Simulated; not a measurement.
# Phonon-limited resistivity of HfZr2 in the C11b ordering, part 2 of 5

Question: is the lattice of HfZr2 in the C11b ordering stable, and if so, what are its coupling constant and resistivity?

DFT PBE, scalar-relativistic, plane waves, PAW.

So far. Step 2 (Relaxation): The largest force is now 8.4e-4 eV/Å and the largest stress component 0.0047 GPa. The relaxed cell has a = 3.187, c = 13.557 Å (conventional setting).

The structure was built from a prototype and need not be the compound's stable phase.

## (3) Relaxing tightly for phonons

Phonons are second derivatives about the minimum, so the remaining forces must be small: the thresholds are tightened.

File input.yaml:

```yaml
crystal:
  lattice:
    - [3.1867629561, 0.0, 1.4828e-06]
    - [0.0, 3.1867629561, 1.4828e-06]
    - [1.5933783241, 1.5933783241, 6.778503382]
  atoms:
    - { symbol: Hf, position: [0.0, 0.0, 0.0] }
    - { symbol: Zr, position: [0.663876122, 0.663876122, 0.6722477561] }
    - { symbol: Zr, position: [0.336123878, 0.336123878, 0.3277522439] }
kpoints:
  mp_grid: { grid: [10, 10, 10] }
hamiltonian:
  xc: pbe
scf:
  occupations: { method: methfessel_paxton, width: 0.2 }
output:
  forces: true
  stress: true
  eigenvalues: true
relax:
  adjacent_minimum: "off"
  f_tol: 0.001
  max_steps: 60
  cell: { stress_tol: 0.01 }
```

Launch:

```bash
> dft run input.yaml --threads 4 --pin off --max-ram 8192MiB --backend cpu --events-out ev --progress --plain --runs-dir out
```

Numbers of over 12 decimals in the logs are rounded to 6 here.

Log:

```text
[the first part of the log is left out]
  E_vxc        = -647.514676  (∫ρ·V_xc dr)
  E_paw        = -12836.055908  (= ΣΔE_a)
  E_vpaw       = 1260.817594  (= ΣTr[D̂ρ^β])
  E_aug_tail   = 0.000049  (compensation charges beyond the density's cutoff)
  E_ewald      = -6330.361693
  E_smearing   = 0.004646  (= −TS)
  E_closure    = 0.000000  (closes the sum)
  Σ components = -24088.894763   (vs F -24088.894763, Δ=0.00e0)
--- Forces (eV/Å), atoms counted from 1 ---
  atom   1  Hf    -0.00000000     0.00000000     0.00000000
[...]
P = ⅓ Tr σ = 0.0011 GPa (0.011 kbar)
--- Band table (eV; the first three rows and the last of 102) ---
[...]
--- Relaxed structure (5 steps of the walk, 5 accepted, 1 SCFs on fresh bases) ---
[...]
cell:  # Å, volume = 68.9537 Å³
    - [3.192458, -3.4558064958559837e-13, 1.4854299106895222e-6]
    - [-3.4558064958615514e-13, 3.192458, 1.4854299106907188e-6]
    - [1.596226, 1.596226, 6.765611]
  atoms:
    - { symbol: Hf, position: [0, 0, 0] }
    - { symbol: Zr, position: [0.664258, 0.664258, 0.671483] }
    - { symbol: Zr, position: [0.335742, 0.335742, 0.328517] }
```

Run time: 18 s. Hardware: 4 threads of Arm Neoverse V1, shared host; peak memory 0.52 GiB.

The steps of the relaxation:

| step | energy less that of the first step (eV) | largest force component (eV/Å) | pressure (GPa) | volume (Å³) |
| --- | --- | --- | --- | --- |
| 1 | 0.0000 | 0.0342 | 0.18 | 68.84 |
| 2 | 0.0000 | 0.0287 | -0.24 | 69.12 |
| 3 | -0.0003 | 0.0020 | 0.00 | 68.95 |
| 4 | -0.0003 | 0.0017 | -0.01 | 68.96 |
| 5 | -0.0003 | 0.0002 | 0.00 | 68.95 |
| 6 | -0.0003 | 0.0002 | 0.00 | 68.95 |

The log counts 1 steps on a newly chosen plane-wave basis, not all of them marked here; energy and pressure can jump at such steps.

```csv
"conventional cell, symmetrised",before,after,change
a (Å),3.187,3.192,+0.2 %
b (Å),3.187,3.192,+0.2 %
c (Å),13.557,13.531,-0.2 %
volume (Å³/atom),22.95,22.98,+0.2 %
```

Final coordinates:

```xyz
3
Lattice="3.1925 0.0000 0.0000 0.0000 3.1925 0.0000 1.5962 1.5962 6.7656" Properties=species:S:1:pos:R:3 pbc="T T T"
Hf    0.0000    0.0000    0.0000
Zr    3.1925    3.1925    4.5430
Zr    1.5962    1.5962    2.2226
```

This step gave:

```
pressure        : 0.001067 GPa
volume per atom : 22.98 Å³
```

The largest force is now 1.8e-4 eV/Å and the largest stress component 0.0020 GPa, small enough for phonons.

## (4) Phonons by linear response: q 2×2×2, k 6×6×6

Couplings are defined for a stable lattice alone, so phonons come first.

File input.yaml:

```yaml
crystal:
  lattice:
    - [3.1924581659, 0.0, 1.4854e-06]
    - [0.0, 3.1924581659, 1.4854e-06]
    - [1.596225935, 1.596225935, 6.7656109961]
  atoms:
    - { symbol: Hf, position: [0.0, 0.0, 0.0] }
    - { symbol: Zr, position: [0.6642584698, 0.6642584698, 0.6714830604] }
    - { symbol: Zr, position: [0.3357415302, 0.3357415302, 0.3285169396] }
kpoints:
  mp_grid: { grid: [6, 6, 6] }
hamiltonian:
  xc: pbe
scf:
  occupations: { method: methfessel_paxton, width: 0.2 }
output:
  eigenvalues: true
phonons:
  method: dfpt
  qmesh: [2, 2, 2]
  temperatures: { t_max: 1000, t_step: 50 }
  qpath:
    path:
      - [[0.0, 0.0, 0.0], [0.5, 0.5, 0.5], [0.5, 0.5, 0.75], [0.5, 0.0, 0.5], [0.0, 0.0, 0.0], [0.0, 0.0, 0.5], [0.47216786, 0.0, 0.73608393]]
      - [[0.52783214, 0.0, 0.26391607], [0.0, 0.0, 0.0]]
      - [[0.5, 0.5, 0.5], [0.52783214, 0.47216786, 0.5]]
      - [[0.47216786, 0.47216786, 0.97216786], [0.0, 0.0, 0.5]]
    npoints: 10
```

Log:

```text
Warning: phonons: the dynamical matrix that this run interpolates holds no multipole term above the dipole-dipole one, and a site of this crystal is no centre of inversion, so its interpolated transverse optical and acoustic branches and sound speeds can stay off near Gamma, and the density of states and the thermodynamics with them. What a run solves at a wave vector of phonons.qpoints, Gamma apart, where the deck admits one, is free of this, and under fd what a larger phonons.supercell samples
Warning: crystal.symmetry: narrowed to the stabiliser of the run's FFT grids — unitary ops 16 → 4. A phonons.method: dfpt run fills in the rows of the dynamical matrix that it does not solve by its symmetry operations, which is exact only for operations that map its FFT grids onto themselves: filled in by any other, the frequencies could depend on the order in which like atoms are typed, or, by more than the grids' own error, on where the crystal sits among the grids' points. Excluded: 12 operations. The run can therefore solve more perturbations, solve them on more k-points, or both, and cost more. [rest of the remark cut]
[...]
Crystal: 3 atoms, lattice volume = 68.954 Å³
Basis set: ecut = 420 eV, 1347 PW (Γ), exchange–correlation on 48×48×96 points (8 copies of the dense FFT grid, shifted against one another)
Bands: 30, of which v1, the nominal top of the filled ones, is band 25 counted from 1 (24 counted from 0)
Symmetry: 16 space group operations
k-points: 68 of 216 (irreducible under 4 space group operations)
[...]
SCF iter   1: F=—  HF=-24088.881109 eV  |F-HF|=—  |Δ(HF+E_count)|=         —  Δρ=3.10e-3  dr2=5.76e-3  ethr=1.77e-3  ⟨swp⟩=3.1  Hψ=6363  notcnv=0
[...]
SCF iter   9: F=-24088.881923 eV  HF=-24088.881923 eV  |F-HF|=0.00e0  |Δ(HF+E_count)|=    0.00e0  S|Δr|=    0.00e0  Δρ=5.67e-8  dr2=2.21e-12  ethr=1.00e-12  ⟨swp⟩=6.1  Hψ=9269  notcnv=0
SCF 1 converged in 9 iterations: F = -24088.881923 eV  dr2 = 2.21e-12
[...]
Symmetry: 4 space group operations
k-points: 68 of 216
[...]
SCF iter   1: F=—  HF=-24088.881923 eV  |F-HF|=—  |Δ(HF+E_count)|=         —  Δρ=1.15e-7  dr2=1.16e-11  ethr=3.03e-9  ⟨swp⟩=4.0  Hψ=13297  notcnv=0
eigensolver tolerance schedule: the retry pair's looser diagonalisation over-reported the residual by 131215.56 of it (diagonalisation noise at 0.15 of the residual, at the tolerance the schedule requests for it); recorded, not acted on — ethr = c·dr2/N_el stays at c = 1.0e-1
[...]
SCF iter   2: F=-24088.881923 eV  HF=-24088.881923 eV  |F-HF|=3.64e-12  |Δ(HF+E_count)|=  2.58e-10  S|Δr|=    0.00e0  Δρ=7.66e-8  dr2=3.21e-12  ethr=1.00e-12  ⟨swp⟩=3.2  Hψ=8590  notcnv=0
SCF 2 converged in 2 iterations: F = -24088.881923 eV  dr2 = 3.21e-12
phonons: the bands overlap, so this run is a metal and interpolates without the dipole-dipole term. If the crystal is really an insulator or semiconductor, its LO-TO splitting is missing
NSCF: frozen V_eff on 30 k-points
[...]
DFPT response loops at q = (0, 0, 0) (fractional): preconditioner auto → Kerker (q_TF=auto, 2.586 Å⁻¹) (partly filled bands, converged f_vac=0.000); β = 1.00, the filter's whole step (`scf.mixing.beta` (0.50) is not read by the response loops under this deck's `scf.mixing.preconditioner`; to damp them name `kerker` or `kerker_dos`, under which they read `scf.mixing.beta`, and type it under 1.00, their step now; both keys bind the ground state too); Broyden in place of MSR1
[...]
SCF converged after 9 iterations
Stability not checked: this state was not tested for a lower state beside it, because cold or Methfessel-Paxton smearing, or corrected tetrahedra, fill the levels in a way that the test cannot read (fill_not_monotonic; see scf.lower_state_search)
Free energy (F): -24088.881923 eV
[...]
Internal energy: -24088.873956 eV  (E = F + TS)
E sigma→0 (E₀):  -24088.879931 eV
Entropy (-TS):   -0.007966 eV (-2.655 meV/atom)
Fermi energy:    15.757802 eV
[...]
--- Band table (eV; the first three rows and the last of 68) ---
  k-point 0: bands = [... 21 lower, 12.9120, 14.1814, 14.2563, 16.8343, 16.8856, 16.8856, 16.9177, 17.1280, ... 1 higher]
  k-point 1: bands = [... 21 lower, 12.8923, 13.8857, 14.6637, 16.7615, 16.8772, 16.9653, 16.9653, 17.5955, ... 1 higher]
  k-point 2: bands = [... 21 lower, 12.8065, 13.6824, 15.1871, 16.3553, 17.2024, 17.2024, 17.3000, 18.1557, ... 1 higher]
  k-point 67: bands = [... 21 lower, 13.6205, 13.6270, 14.3864, 14.4828, 16.3940, 16.8113, 18.6034, 18.9524, ... 1 higher]
--- Phonons (Γ-DFPT): 4 representative perturbations + reference (Σ response iterations 13) ---
  ASR residual: 1.544e-5 → 0.000e0 eV/Å²; symmetrization residual: 5.523e-6 eV/Å²
  The last average, over the group as it would stand without the narrowing to the FFT grids, took up to 2.880e-6 eV/Å² of the zone centre's force constants
  ASR residual per site (eV/Å²): 1.15e-5 1.54e-5 1.54e-5
  Γ frequencies (cm⁻¹): 0.00 0.00 0.00 96.36 96.36 101.98 101.98 131.10 148.53
--- Phonons (arbitrary-q DFPT): 6 irreducible q on the 2×2×2 mesh ---
  q = [0.0000, 0.0000, 0.0000] (star 1, of the zone-centre solve; hermiticity 1.94e-6, symmetrization 1.91e-12, taken by the last average 5.05e-7): -0.00 0.00 0.00 96.36 96.36 101.98 101.98 131.10 148.53
  q = [0.0000, 0.0000, -0.5000] (star 1, 4 solved perturbations in 360 linear systems a pass and spin channel, the states on 112 of 216 k-point pairs; hermiticity 2.59e-5, symmetrization 2.95e-5, taken by the last average 1.66e-6): 43.24 43.24 69.12 69.12 71.67 99.43 99.43 103.84 155.30
  q = [0.0000, -0.5000, 0.0000] (star 2, 6 solved perturbations on 112 of 216 k-point pairs; hermiticity 1.93e-6, symmetrization 7.06e-14, taken by the last average 1.87e-6): 48.53 50.48 63.47 72.66 82.80 108.30 108.35 124.53 131.97
[...]
sum rule: each row above includes the acoustic sum rule's correction from the zone centre's row sums; it moved no ω² by more than (0.22 cm⁻¹)²
  mesh force constants: q→R imaginary residual 1.34e-17; ASR residual 1.544e-5 → 0.000e0 eV/Å²; symmetrization residual 3.109e-15 eV/Å²
  interpolated dispersion: 94 rows × 9 modes
  density of states and harmonic sums: on the 20×20×10 q-mesh, interpolated from the force constants of a 2×2×2 supercell (no non-analytic term)
  largest difference from the sums on the solved wave vectors: F 7.85e-2 eV, S 1.11e-4 and C_V 3.23e-5 eV/K
  zero-point energy: 0.053589 eV/cell   skipped modes (ω ≤ 0): 3   left out of the sums: 8.33e-5 of the cell's modes: C_V's classical limit lies that fraction below 3 k_B per atom; for a crystal, a wire or a layer, F and S can be off by more, and a phonons.interpolated_qmesh denser along its periods is the remedy for the sampling
```

Elapsed: 3.1 min, on 4 threads; peak memory 1 GiB.

The column dr2 measures how far the density is from self-consistency, as an energy; F and HF (Harris–Foulkes) agree once it is small.

This step gave:

```
zero point energy                                                              : 0.05359 eV/cell
share of imaginary modes in the plain interpolation between solved wavevectors : 0
highest frequency, solved or plainly interpolated                              : 159.9 cm⁻¹
Debye temperature (second moment)                                              : 187 K
```

Solved on the 2×2×2 mesh alone; all other wavevectors are interpolated. Phonon branches along the path, in cm⁻¹:

```
     point  branch 1  branch 2  branch 3  branch 4  branch 5  branch 6  branch 7  branch 8  branch 9
         Γ         0         0         0        96        96       102       102       131       148
   halfway        53        71        81        97       107       108       115       127       127
         X        86        94       102       109       113       131       135       144       160
   halfway        88        94       100       109       113       131       134       147       158
         P        94        94        94       109       112       133       133       153       153
   halfway        75        79        83       102       108       114       118       135       139
         N        48        50        64        73        83       108       108       124       132
   halfway        23        56        70        83        91        92       105       126       138
         Γ         0         0         0        96        96       102       102       131       148
   halfway        24        24        45        85        85       101       101       120       153
         M        43        43        69        69        72        99        99       104       155
   halfway        43        50        58        67        88        99       101       115       147
         S        49        57        65        71        71       104       118       128       128
jump to S0        49        57        65        71        71       104       118       128       128
   halfway        22        61        72        84        90        97       101       130       133
         Γ         0         0         0        96        96       102       102       131       148
 jump to X        86        94       102       109       113       131       135       144       160
   halfway        86        94       102       109       113       131       135       144       160
         R        86        94       101       108       113       131       135       143       159
 jump to G        86        94       101       108       113       131       135       143       159
   halfway        59        66        68        89        93       106       109       124       139
         M        43        43        69        69        72        99        99       104       155
```

The phonon branches as a text plot (rows in cm⁻¹; labels by their first letter):

```
    157 |         ***                 ***              **       *
    150 |**      *  ***            ***   ***         **  *    **
    143 |  *    * **   **        **                 *  ** *  *
    137 |   *    ****   ***    **           **     *   * * **
    130 |*************** ******  ****         *********** **
    123 |      * *     **  ******    *      **           ** *
    117 |     ***       *                  * **         **** *
    110 |    *** ***************      *  ** *  *       *   ** *
    103 |********  *   **    ** ********** * ****** *****  ******
     97 |******  ******  *     * ****  ******    **********   ***
     90 |       *** * **  **    **   *   ***      ***   ** ***
     83 |     *** **    *  *** **                **    ****  * *
     77 |    * * *       **  ***      * *   *  ***        **  * *
     70 |     * *        * ** * *      ****  ** ***        **  **
     63 |    * *          * ** * *      *  *****  **        *   *
     57 |   *              *  * *     *  ***  *             ** *
     50 |   * *             **   *       ******    **        ***
     43 |  * *               **        ******* **               *
     37 |  *                         **             *
     30 |   *                  *  *              *
     23 | *                     * *               *
     17 | **                     * * *             * *
     10 | *                       ***               **
      3 |*                         **                **
         Γ         X P      N       Γ  M     S|S     ΓR|G       M
```

Lowest modes at the softest wavevector of the mesh. The modes at q = (0.000, 0.000, 0.500) (shares of kinetic energy by element, %):

| mode | frequency (cm⁻¹) | Hf % | Zr % |
| --- | --- | --- | --- |
| 1 | 43.2 | 74 | 26 |
| 2 | 43.2 | 74 | 26 |
| 3 | 69.1 | 0 | 100 |
| 4 | 69.1 | 0 | 100 |
| 5 | 71.7 | 79 | 21 |
| 6 | 99.4 | 26 | 74 |

Displacements in mode 2 (43.2 cm⁻¹), the largest set to 1, in the home cell (x, y, z of the real part, then of the imaginary part):
```
Hf1 -0.24  1.00  0.00  0.06  0.01  0.00
Zr2  0.14 -0.58  0.00 -0.03 -0.01  0.00
Zr3 -0.14  0.58  0.00  0.03  0.01  0.00
```

Displacements in mode 6 (99.4 cm⁻¹), the largest set to 1, in the home cell (x, y, z of the real part, then of the imaginary part):
```
Hf1 -0.60 -0.20  0.00 -0.01  0.03  0.00
Zr2 -1.00 -0.34  0.00 -0.02  0.05  0.00
Zr3  1.00  0.34  0.00  0.02 -0.05  0.00
```

Among the solved wavevectors the lowest mode, translations apart, is 43.2 cm⁻¹, so these are real on this k mesh.

(Part 2 of 5 ends here.)

[Logs are printed without paths, hosts, clocks, repeated set-up lines and the standing remarks that a program may print on its own settings, such as how far it seeks lower states.]

[Hosts, paths, dates, database ids (printed as entryN), source tags and the programs' standing remarks are cut or masked in the printed files.]
